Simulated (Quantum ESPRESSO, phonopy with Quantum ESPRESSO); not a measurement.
# SrCl2 (Fm-3m): a volume series of phonon spectra

Which modes of SrCl2 drive its thermal expansion?

Main program and level: Quantum ESPRESSO 7.5; DFT PBE, scalar-relativistic, plane waves, GBRV ultrasoft pseudopotentials.

Most raw output is cut from this account.

## 1. Starting point

It takes space group Fm-3m (No. 225, cubic). The conventional cell has a = 6.977 Å, b = 6.977 Å, c = 6.977 Å, α = 90.00°, β = 90.00°, γ = 90.00°. Sr has 8 Cl at 3.02 Å nearest. Nearest to Cl lie 4 Sr at 3.02 Å. Farther neighbours and most contacts between anions are not listed.

## 2. A first coarse run

Before spending time, one coarse run tells the gap and the pressure of the starting cell.

probe.in

```
&CONTROL
  calculation = 'scf'
  prefix      = 'x'
  outdir      = './tmp'
  pseudo_dir  = './pseudo'
  tprnfor     = .true.
  tstress     = .true.
  verbosity   = 'high'
/
&SYSTEM
  ibrav       = 0
  nat         = 3
  ntyp        = 2
  ecutwfc     = 40.0
  ecutrho     = 240.0
  occupations = 'smearing'
  smearing    = 'gaussian'
  degauss     = 0.01
/
&ELECTRONS
  conv_thr         = 1.0d-07
  mixing_beta      = 0.7
  electron_maxstep = 100
/
ATOMIC_SPECIES
 Sr     87.6200  Sr.upf
 Cl     35.4500  Cl.upf
CELL_PARAMETERS angstrom
     0.000000000    3.488350000    3.488350000
     3.488350000    0.000000000    3.488350000
     3.488350000    3.488350000    0.000000000
ATOMIC_POSITIONS crystal
 Sr     0.000000000   0.000000000   0.000000000
 Cl     0.250000000   0.250000000   0.250000000
 Cl     0.750000000   0.750000000   0.750000000
K_POINTS automatic
 4 4 4 0 0 0
```

On the command line:

```bash
$ OMP_NUM_THREADS=1 mpirun -n 8 pw.x -nk 8 -in probe.in > probe.out
```

Run time: 2.6 s. Hardware: 8 MPI ranks of Arm Neoverse V2, shared host; 20 s of CPU time.

A gap read on the k-mesh alone can miss the band edges.

This step gave:

- volume per atom: 28.30 Å³
- pressure: 0.9620 GPa
- gap on the k-mesh: 5.344 eV

The start is under 0.96 GPa at this level and looks like an insulator or semiconductor on this mesh.

## 3. Relaxation

Phonons are second derivatives about a minimum, so cell and atoms are relaxed first, inside the symmetry of the start.

relax.in

```
&CONTROL
  calculation   = 'vc-relax'
  prefix        = 'x'
  outdir        = './tmp'
  pseudo_dir    = './pseudo'
  tprnfor       = .true.
  tstress       = .true.
  forc_conv_thr = 2.0d-05
  etot_conv_thr = 1.0d-07
  nstep         = 40
/
&SYSTEM
  ibrav       = 0
  nat         = 3
  ntyp        = 2
  ecutwfc     = 40.0
  ecutrho     = 240.0
  occupations = 'fixed'
  nbnd        = 14
/
&ELECTRONS
  conv_thr         = 1.0d-11
  mixing_beta      = 0.7
  electron_maxstep = 100
/
&IONS
/
&CELL
  press_conv_thr = 0.1
/
ATOMIC_SPECIES
 Sr     87.6200  Sr.upf
 Cl     35.4500  Cl.upf
CELL_PARAMETERS angstrom
     0.000000000    3.488350000    3.488350000
     3.488350000    0.000000000    3.488350000
     3.488350000    3.488350000    0.000000000
ATOMIC_POSITIONS crystal
 Sr     0.000000000   0.000000000   0.000000000
 Cl     0.250000000   0.250000000   0.250000000
 Cl     0.750000000   0.750000000   0.750000000
K_POINTS automatic
 6 6 6 0 0 0
```

On the command line:

```bash
$ OMP_NUM_THREADS=1 mpirun -n 8 pw.x -nk 8 -in relax.in > relax.out
```

It took 17 s on 8 MPI ranks.

The steps of the relaxation:

```
step  energy less that of the first step (eV)  largest force (eV/Å)  volume (Å³)
   1                                   0.0000                0.0000        84.90
   2                                  -0.0023                0.0000        85.31
   3                                  -0.0042                0.0000        85.77
   4                                  -0.0061                0.0000        86.47
   5                                  -0.0068                0.0000        87.18
   6                                  -0.0068                0.0000        87.20
   7                                  -0.0070                0.0000        87.20
```

```csv
"conventional cell, symmetrised",before,after,change
a (Å),6.977,7.039,+0.9 %
b (Å),6.977,7.039,+0.9 %
c (Å),6.977,7.039,+0.9 %
volume (Å³/atom),28.30,29.07,+2.7 %
```

Final coordinates:

```
Sr Cl
1.0
     0.00000    3.51962    3.51962
     3.51962    0.00000    3.51962
     3.51962    3.51962    0.00000
Sr Cl
1 2
Direct
  0.00000 0.00000 0.00000
  0.25000 0.25000 0.25000
  0.75000 0.75000 0.75000
```

Numbers from this step:

```
volume per atom   : 29.07 Å³
pressure          : 0.005 GPa
gap on the k-mesh : 5.240 eV
```

After the last step pw.x solved the final cell once more on a basis chosen for it, which moves the energy without moving the atoms.

## 4. Self-consistent run

A tight ground state at this cell gives the energy of this member; its pressure is the stress at this cutoff, which can carry an offset from the finite basis.

scf.in

```
&CONTROL
  calculation = 'scf'
  prefix      = 'x'
  outdir      = './tmp'
  pseudo_dir  = './pseudo'
  tprnfor     = .true.
  tstress     = .true.
/
&SYSTEM
  ibrav       = 0
  nat         = 3
  ntyp        = 2
  ecutwfc     = 40.0
  ecutrho     = 240.0
  occupations = 'fixed'
  nbnd        = 14
/
&ELECTRONS
  conv_thr         = 1.0d-12
  mixing_beta      = 0.7
  electron_maxstep = 100
/
ATOMIC_SPECIES
 Sr     87.6200  Sr.upf
 Cl     35.4500  Cl.upf
CELL_PARAMETERS angstrom
     0.000000000    3.519622875    3.519622875
     3.519622875    0.000000000    3.519622875
     3.519622875    3.519622875    0.000000000
ATOMIC_POSITIONS crystal
 Sr     0.000000000   0.000000000   0.000000000
 Cl     0.250000000   0.250000000   0.250000000
 Cl     0.750000000   0.750000000   0.750000000
K_POINTS automatic
 8 8 8 0 0 0
```

On the command line:

```bash
$ OMP_NUM_THREADS=1 mpirun -n 8 pw.x -nk 8 -in scf.in > scf.out
```

Run time: 7 s. Hardware: 8 MPI ranks; 50 s of CPU time.

Numbers from this step:

```
pressure : 0.004 GPa
```

On a basis chosen for the relaxed cell the pressure is 0.004 GPa, small enough for phonons.

## 5. Born charges and dielectric tensor

In a polar crystal the Born charges and ε∞ give the long-range dipole term that a finite supercell misses. They are those of this k-mesh and were not tested on a denser one; where the gap is small they converge slowly, and the LO modes with them.

ph.in

```
phonons
&INPUTPH
  prefix = 'x'
  outdir = './tmp'
  fildyn = 'x.dyn'
  tr2_ph = 1.0d-18
  epsil  = .true.
/
0.000000000 0.000000000 0.000000000
```

scf.in is that of step 4.

On the command line:

```bash
$ OMP_NUM_THREADS=1 mpirun -n 8 ph.x -nk 8 -in ph.in > ph.out
```

The job ended after 2.5 min (8 MPI ranks; 19 min of CPU time).

ε∞:

```
2.88 0.00 0.00
0.00 2.88 0.00
0.00 0.00 2.88
```

Born charge (rows field, columns displacement), before the sum rule (e), principal values of the symmetric part by kind of site:

```csv
atom,atoms with these values,low,middle,high,mean
Sr1,1,2.50,2.50,2.50,2.50
Cl2,2,-1.25,-1.25,-1.25,-1.25
```

In full for Cl2:

```
-1.25  0.00  0.00
 0.00 -1.25  0.00
 0.00  0.00 -1.25
```

The Born charges sum to zero within 0.0012 e; the rest is removed before use. Acoustic frequencies in this log differ from zero by the error of the sum rule, which ph.x does not impose.

## 6. Forces on a displaced cell

One atom (for the harmonic constants) or a pair of atoms (for the cubic ones) is moved by a few hundredths of an ångström; the forces on all atoms give a column of force constants. The threshold is tight because the forces are small.

System of this step: SrCl2. It takes space group Imm2 (No. 44, orthorhombic). Conventional cell: a = 9.955 Å, b = 14.078 Å, c = 9.955 Å, α = 90.00°, β = 90.00°, γ = 90.00°. Sr has 8 Cl at 3.03 to 3.06 Å nearest. Nearest to Sr lie 8 Cl at 3.05 Å. Sr has 8 Cl at 3.05 Å nearest. Nearest to Cl lie 4 Sr at 3.03 to 3.05 Å. Farther neighbours and most contacts between anions are not listed.

disp-00001.in

```
&CONTROL
  calculation = 'scf'
  prefix      = 'x'
  outdir      = './tmp'
  pseudo_dir  = './pseudo'
  tprnfor     = .true.
  disk_io     = 'none'
/
&SYSTEM
  ibrav       = 0
  nat         = 24
  ntyp        = 2
  ecutwfc     = 40.0
  ecutrho     = 240.0
  occupations = 'fixed'
  nbnd        = 98
/
&ELECTRONS
  conv_thr         = 1.0d-11
  mixing_beta      = 0.7
  electron_maxstep = 100
/
ATOMIC_SPECIES
 Sr     87.6200  Sr.upf
 Cl     35.4500  Cl.upf
CELL_PARAMETERS angstrom
     0.000000000    7.039245750    7.039245750
     7.039245750    0.000000000    7.039245750
     7.039245750    7.039245750    0.000000000
ATOMIC_POSITIONS crystal
 Sr     0.002009041   0.000000000   0.000000000
 Sr     0.500000000   0.000000000   0.000000000
 Sr     0.000000000   0.500000000   0.000000000
 Sr     0.500000000   0.500000000   0.000000000
 Sr     0.000000000   0.000000000   0.500000000
 Sr     0.500000000   0.000000000   0.500000000
 Sr     0.000000000   0.500000000   0.500000000
 Sr     0.500000000   0.500000000   0.500000000
 Cl     0.125000000   0.125000000   0.125000000
 Cl     0.625000000   0.125000000   0.125000000
 Cl     0.125000000   0.625000000   0.125000000
 Cl     0.625000000   0.625000000   0.125000000
 Cl     0.125000000   0.125000000   0.625000000
 Cl     0.625000000   0.125000000   0.625000000
 Cl     0.125000000   0.625000000   0.625000000
 Cl     0.625000000   0.625000000   0.625000000
 Cl     0.375000000   0.375000000   0.375000000
 Cl     0.875000000   0.375000000   0.375000000
 Cl     0.375000000   0.875000000   0.375000000
 Cl     0.875000000   0.875000000   0.375000000
 Cl     0.375000000   0.375000000   0.875000000
 Cl     0.875000000   0.375000000   0.875000000
 Cl     0.375000000   0.875000000   0.875000000
 Cl     0.875000000   0.875000000   0.875000000
K_POINTS automatic
 2 2 2 0 0 0
```

On the command line:

```bash
$ OMP_NUM_THREADS=1 mpirun -n 4 pw.x -nk 4 -in disp-00001.in > disp-00001.out
```

It took 4.5 min on 4 MPI ranks.

This step gave:

- gap on the k-mesh: 5.239 eV

At this level the gap is 5.24 eV on the k-mesh of the self-consistent run, which can miss the band edges.

## 7. Forces on a displaced cell

disp-00002.in, as its differences from disp-00001.in of step 6:

```diff
@@ -30,3 +30,3 @@
 ATOMIC_POSITIONS crystal
- Sr     0.002009041   0.000000000   0.000000000
+ Sr     0.000000000   0.000000000   0.000000000
  Sr     0.500000000   0.000000000   0.000000000
@@ -38,3 +38,3 @@
  Sr     0.500000000   0.500000000   0.500000000
- Cl     0.125000000   0.125000000   0.125000000
+ Cl     0.127009041   0.125000000   0.125000000
  Cl     0.625000000   0.125000000   0.125000000
```

On the command line:

```bash
$ OMP_NUM_THREADS=1 mpirun -n 4 pw.x -nk 4 -in disp-00002.in > disp-00002.out
```

Elapsed: 4.8 min, on 4 MPI ranks; 18 min of CPU time.

## 8. Phonons, V/V0 1

This step: DFT PBE, scalar-relativistic, plane waves, GBRV ultrasoft pseudopotentials (phonopy with Quantum ESPRESSO 4.10.0 / 7.5).

The job ended after 4.8 min (8 threads).

Numbers from this step:

```yaml
point_group: m-3m
highest_frequency: 216.9 cm⁻¹
debye_temperature_from_the_second_moment: 248 K
lowest_frequency_on_the_path: 0 cm⁻¹
zero_point_energy: 0.07024 eV/cell
```

Phonopy, LO-TO term from ph.x's tensors. Phonon branches along the path, in cm⁻¹:

| point | branch 1 | branch 2 | branch 3 | branch 4 | branch 5 | branch 6 | branch 7 | branch 8 | branch 9 |
| --- | --- | --- | --- | --- | --- | --- | --- | --- | --- |
| Γ | 0 | 0 | 0 | 126 | 126 | 171 | 171 | 171 | 217 |
| halfway | 45 | 45 | 99 | 112 | 112 | 131 | 176 | 176 | 211 |
| X | 62 | 76 | 76 | 90 | 90 | 145 | 178 | 178 | 201 |
| halfway | 65 | 76 | 82 | 94 | 95 | 141 | 176 | 177 | 199 |
| U | 74 | 75 | 97 | 105 | 107 | 130 | 171 | 175 | 194 |
| jump to K | 74 | 75 | 97 | 105 | 107 | 130 | 171 | 175 | 194 |
| halfway | 52 | 61 | 90 | 112 | 142 | 150 | 156 | 176 | 196 |
| Γ | 0 | 0 | 0 | 126 | 126 | 171 | 171 | 171 | 217 |
| halfway | 48 | 48 | 75 | 130 | 130 | 164 | 164 | 165 | 199 |
| L | 65 | 65 | 120 | 146 | 146 | 147 | 147 | 161 | 169 |
| halfway | 71 | 86 | 103 | 113 | 121 | 146 | 149 | 180 | 183 |
| W | 78 | 81 | 82 | 111 | 111 | 145 | 145 | 189 | 189 |
| halfway | 68 | 78 | 87 | 88 | 108 | 137 | 169 | 181 | 197 |
| X | 62 | 76 | 76 | 90 | 90 | 145 | 178 | 178 | 201 |

Harmonic. Thermo, by row:

```csv
T (K),F_vib (meV/atom),S (J/mol-atom/K),C_V (J/mol-atom/K)
0,23.41,0,0
50,22.62,5.148,10.2
100,17.25,15.39,18.86
150,7.02,23.71,21.88
200,-7.01,30.2,23.14
250,-24.06,35.44,23.76
300,-43.59,39.8,24.11
350,-65.2,43.53,24.32
400,-88.62,46.79,24.46
450,-113.6,49.68,24.56
500,-140.1,52.27,24.63
550,-167.8,54.62,24.68
600,-196.6,56.77,24.73
650,-226.6,58.75,24.76
700,-257.5,60.59,24.78
750,-289.4,62.3,24.8
800,-322.1,63.9,24.82
850,-355.6,65.4,24.83
900,-389.8,66.82,24.84
950,-424.8,68.17,24.85
1000,-460.5,69.44,24.86
```

Phonopy on the run's constants, 15x15x15 mesh, Gaussian sigma 2.0 cm⁻¹. The modes by wavenumber; read off at these points; values in 1/cm⁻¹/cell:

```
wavenumber (cm⁻¹)       Cl       Sr
             -5.0   2.7e-6   2.7e-6
              0.0   7.0e-5   9.0e-5
              5.0   1.9e-6   3.7e-6
             10.0   1.6e-4   2.1e-4
             15.0   6.5e-4   8.4e-4
             20.0   7.3e-4   9.7e-4
             25.0  0.00178  0.00248
             30.0  0.00177  0.00257
             35.0  0.00327  0.00508
             40.0  0.00371  0.00614
             45.0  0.00522   0.0093
             50.0  0.00595   0.0120
             55.0  0.00805   0.0178
             60.0  0.00978   0.0248
             65.0   0.0167   0.0445
             70.0   0.0204   0.0561
             74.0   0.0243   0.0608
             75.0   0.0249   0.0582
             80.0   0.0306   0.0296
             81.7   0.0316   0.0232
             85.0   0.0280   0.0166
             90.0   0.0200  0.00817
             95.0   0.0271   0.0148
            100.0   0.0312   0.0204
            105.0   0.0420   0.0321
            110.0   0.0438   0.0315
            115.0   0.0432   0.0391
            118.3   0.0467   0.0453
            120.0   0.0438   0.0434
            125.0   0.0403   0.0245
            130.0   0.0393   0.0213
            135.0   0.0402   0.0169
            140.0   0.0422   0.0105
            145.0   0.0361  0.00517
            150.0   0.0389  0.00285
            155.0   0.0418  0.00223
            160.0   0.0400  0.00181
            165.0   0.0477  0.00183
            170.0   0.0699  0.00192
            175.0    0.102  0.00306
            176.4    0.106  0.00344
            180.0   0.0743  0.00285
            185.0   0.0487  0.00299
            190.0   0.0455  0.00447
            195.0   0.0342  0.00455
            200.0   0.0259  0.00515
            205.0   0.0127  0.00493
            210.0  0.00641   0.0037
            215.0  0.00246  0.00174
            220.0   1.1e-4   8.2e-5
            225.0        0        0
```

No LO-TO term. Modes at Γ, with each element's share of the kinetic energy:

| mode | frequency (cm⁻¹) | symmetry | Sr % | Cl % |
| --- | --- | --- | --- | --- |
| 1 | 0.0 | T1u | 55 | 45 |
| 2 | 0.0 | T1u | 55 | 45 |
| 3 | 0.0 | T1u | 55 | 45 |
| 4 | 125.9 | T1u | 45 | 55 |
| 5 | 125.9 | T1u | 45 | 55 |
| 6 | 125.9 | T1u | 45 | 55 |
| 7 | 171.0 | T2g | 0 | 100 |
| 8 | 171.0 | T2g | 0 | 100 |
| 9 | 171.0 | T2g | 0 | 100 |

Displacements in mode 4 (125.9 cm⁻¹), the largest set to 1:
```
Sr1  0.81  0.00 -0.13
Cl2 -1.00  0.00  0.16
Cl3 -1.00  0.00  0.16
```

Displacements in mode 7 (171.0 cm⁻¹), the largest set to 1:
```
Sr1  0.00  0.00  0.00
Cl2  1.00  0.08 -0.08
Cl3 -1.00 -0.08  0.08
```

No mode is imaginary beyond numerical noise along the path.

The time given is that of the 2 pw.x runs on displaced cells behind this step.

The supercell is 8.1 Å across at its narrowest and was not tested against a larger one: only its own wavevectors are exact, and acoustic branches between them, with the entropy at low temperature, can be off.

## 9. Ground state at this cell, V/V0 1.015

This step: DFT PBE, scalar-relativistic, plane waves, GBRV ultrasoft pseudopotentials (Quantum ESPRESSO 7.5).

System of this step: SrCl2. The structure is cubic, space group Fm-3m (No. 225). Conventional cell: a = 7.074 Å, b = 7.074 Å, c = 7.074 Å, α = 90.00°, β = 90.00°, γ = 90.00°. Nearest to Sr lie 8 Cl at 3.06 Å. Nearest to Cl lie 4 Sr at 3.06 Å. Farther neighbours and most contacts between anions are not listed.

scf.in, as its differences from that of step 5:

```diff
@@ -26,5 +26,5 @@
 CELL_PARAMETERS angstrom
-     0.000000000    3.519622875    3.519622875
-     3.519622875    0.000000000    3.519622875
-     3.519622875    3.519622875    0.000000000
+     0.000000000    3.537133725    3.537133725
+     3.537133725    0.000000000    3.537133725
+     3.537133725    3.537133725    0.000000000
 ATOMIC_POSITIONS crystal
```

On the command line:

```bash
$ OMP_NUM_THREADS=1 mpirun -n 8 pw.x -nk 8 -in scf.in > scf.out
```

Wall time 7.8 s (8 MPI ranks); 52 s of CPU time.

At this level the gap is 5.18 eV on the k-mesh of the self-consistent run, which can miss the band edges.

## 10. Born charges and dielectric tensor

ph.in is that of step 5.

scf.in is that of step 9.

On the command line:

```bash
$ OMP_NUM_THREADS=1 mpirun -n 8 ph.x -nk 8 -in ph.in > ph.out
```

The job ended after 2.9 min (8 MPI ranks; 20 min of CPU time).

The Born charges sum to zero within 0.0012 e; the rest is removed before use. Acoustic frequencies in this log differ from zero by the error of the sum rule, which ph.x does not impose.

## 11. Forces on a displaced cell

System of this step: SrCl2. The structure is orthorhombic, space group Imm2 (No. 44). The conventional cell has a = 10.005 Å, b = 14.149 Å, c = 10.005 Å, α = 90.00°, β = 90.00°, γ = 90.00°. Nearest to Sr lie 8 Cl at 3.05 to 3.08 Å. Sr has 8 Cl at 3.06 Å nearest. Nearest to Sr lie 8 Cl at 3.06 Å. Nearest to Cl lie 4 Sr at 3.05 to 3.06 Å. Farther neighbours and most contacts between anions are not listed.

disp-00001.in, as its differences from that of step 6:

```diff
@@ -26,7 +26,7 @@
 CELL_PARAMETERS angstrom
-     0.000000000    7.039245750    7.039245750
-     7.039245750    0.000000000    7.039245750
-     7.039245750    7.039245750    0.000000000
+     0.000000000    7.074267450    7.074267450
+     7.074267450    0.000000000    7.074267450
+     7.074267450    7.074267450    0.000000000
 ATOMIC_POSITIONS crystal
- Sr     0.002009041   0.000000000   0.000000000
+ Sr     0.001999095   0.000000000   0.000000000
  Sr     0.500000000   0.000000000   0.000000000
```

On the command line:

```bash
$ OMP_NUM_THREADS=1 mpirun -n 4 pw.x -nk 4 -in disp-00001.in > disp-00001.out
```

Wall time 5.1 min (4 MPI ranks).

## 12. Phonons, V/V0 1.015

This step: DFT PBE, scalar-relativistic, plane waves, GBRV ultrasoft pseudopotentials (phonopy with Quantum ESPRESSO 4.10.0 / 7.5).

Wall time 5.1 min (8 threads); 36 min of CPU time.

No mode is imaginary beyond numerical noise along the path. The highest zone-centre mode (no LO–TO term) moved by -2.5 % for a volume change of +1.5 %.

The time given is that of the 2 pw.x runs on displaced cells behind this step.

## 13. Ground state at this cell, V/V0 0.985

This step: DFT PBE, scalar-relativistic, plane waves, GBRV ultrasoft pseudopotentials (Quantum ESPRESSO 7.5).

System of this step: SrCl2. The structure is cubic, space group Fm-3m (No. 225). The conventional cell has a = 7.004 Å, b = 7.004 Å, c = 7.004 Å, α = 90.00°, β = 90.00°, γ = 90.00°. Nearest to Sr lie 8 Cl at 3.03 Å. Nearest to Cl lie 4 Sr at 3.03 Å. Farther neighbours and most contacts between anions are not listed.

scf.in, as its differences from that of step 10:

```diff
@@ -26,5 +26,5 @@
 CELL_PARAMETERS angstrom
-     0.000000000    3.537133725    3.537133725
-     3.537133725    0.000000000    3.537133725
-     3.537133725    3.537133725    0.000000000
+     0.000000000    3.501936029    3.501936029
+     3.501936029    0.000000000    3.501936029
+     3.501936029    3.501936029    0.000000000
 ATOMIC_POSITIONS crystal
```

On the command line:

```bash
$ OMP_NUM_THREADS=1 mpirun -n 8 pw.x -nk 8 -in scf.in > scf.out
```

It took 6.8 s on 8 MPI ranks; 53 s of CPU time.

The run ends at a pressure of 0.53 GPa.

## 14. Zone-centre response

ph.in is that of step 10.

scf.in is that of step 13.

On the command line:

```bash
$ OMP_NUM_THREADS=1 mpirun -n 8 ph.x -nk 8 -in ph.in > ph.out
```

Run time: 2.4 min. Hardware: 8 MPI ranks; 19 min of CPU time.

ε∞:

```
2.90 0.00 0.00
0.00 2.90 0.00
0.00 0.00 2.90
```

The Born charges sum to zero within 0.0011 e; the rest is removed before use. Acoustic frequencies in this log differ from zero by the error of the sum rule, which ph.x does not impose.

## 15. Forces on a displaced cell

System of this step: SrCl2. The structure is orthorhombic, space group Imm2 (No. 44). The conventional cell has a = 9.905 Å, b = 14.008 Å, c = 9.905 Å, α = 90.00°, β = 90.00°, γ = 90.00°. Nearest to Sr lie 8 Cl at 3.02 to 3.05 Å. Nearest to Sr lie 8 Cl at 3.03 Å. Sr has 8 Cl at 3.03 Å nearest. Nearest to Cl lie 4 Sr at 3.02 to 3.03 Å. Farther neighbours and most contacts between anions are not listed.

disp-00001.in, as its differences from that of step 11:

```diff
@@ -26,7 +26,7 @@
 CELL_PARAMETERS angstrom
-     0.000000000    7.074267450    7.074267450
-     7.074267450    0.000000000    7.074267450
-     7.074267450    7.074267450    0.000000000
+     0.000000000    7.003872059    7.003872059
+     7.003872059    0.000000000    7.003872059
+     7.003872059    7.003872059    0.000000000
 ATOMIC_POSITIONS crystal
- Sr     0.001999095   0.000000000   0.000000000
+ Sr     0.002019188   0.000000000   0.000000000
  Sr     0.500000000   0.000000000   0.000000000
```

On the command line:

```bash
$ OMP_NUM_THREADS=1 mpirun -n 4 pw.x -nk 4 -in disp-00001.in > disp-00001.out
```

The job ended after 4.7 min (4 MPI ranks; 17 min of CPU time).

(Part 1 of 2 ends here.)

[Logs are printed without paths, hosts, clocks, repeated set-up lines and the standing remarks that a program may print on its own settings, such as how far it seeks lower states.]

[Hosts, paths, dates, database ids (printed as entryN), source tags and the programs' standing remarks are cut or masked in the printed files.]

[A step with changed settings may run another functional than the one named; its input shows which.]

[Of the runs on displaced cells, only some may be shown.]
